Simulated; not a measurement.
**5-layer 1T-MgBr2 (AA) in a perpendicular field**

The cell holds 15 atoms: 10 Br and 5 Mg. Its edges and angles: a = 3.820 Å, b = 3.820 Å, c = 46.174 Å, α = 90.0°, β = 90.0°, γ = 120.0°. Regions: layer 1: 1T-MgBr2, 3 atoms (2 Br and 1 Mg); layer 2: 1T-MgBr2, 3 atoms (2 Br and 1 Mg); layer 3: 1T-MgBr2, 3 atoms (2 Br and 1 Mg); layer 4: 1T-MgBr2, 3 atoms (2 Br and 1 Mg); layer 5: 1T-MgBr2, 3 atoms (2 Br and 1 Mg). Vacuum lies along c.

```yaml
method: plane-wave DFT, PBE-D3(BJ), built-in PAW (and 1 further level or step)
program: unnamed code
settings_of_one_run: cutoff 420 eV, 12×12×1 k-mesh, Fermi-Dirac occupations, smearing width 0.02585 eV, 5 layers, stack 5-layer 1T-MgBr2 (AA), PAW set soft 2
cost: 6 runs, 11 min in all on 4 threads of Arm Neoverse V1, shared host (the runs of this entry)
notes: The program’s warnings: xc potential rough in thin density. Semilocal functionals give gaps that are too small, and excitons are not included. Spin-orbit coupling is left out.
gap_without_field: 4.50 eV
ionisation_energy_upper_face: 7.26 eV
electron_affinity_upper_face: 2.76 eV
equivalent_conductor_thickness_atoms_held: 21.7 Å
```

The induced dipole equals that of a perfect conductor 21.68 Å thick, while the outer atoms lie 28.17 Å apart; an out-of-plane ε follows only once a thickness t is chosen, by 1 − 1/ε = 21.68 Å / t. The gap goes from 4.50 eV to 2.44 eV at 0.3 V/Å. In a field the lowest empty level of a wide-gap layer can be a state in the vacuum, whose place depends on the cell.

[Logs are printed without paths, hosts, clocks, repeated set-up lines and the standing remarks that a program may print on its own settings, such as how far it seeks lower states.]

[Hosts, paths, dates, database ids (printed as entryN), source tags and the programs' standing remarks are cut or masked in the printed files.]

[Maps of the electrostatic potential energy from the program leave out the sawtooth potential of an applied field or a dipole correction, so their vacuum need not be flat; planar profiles and work functions include it.]
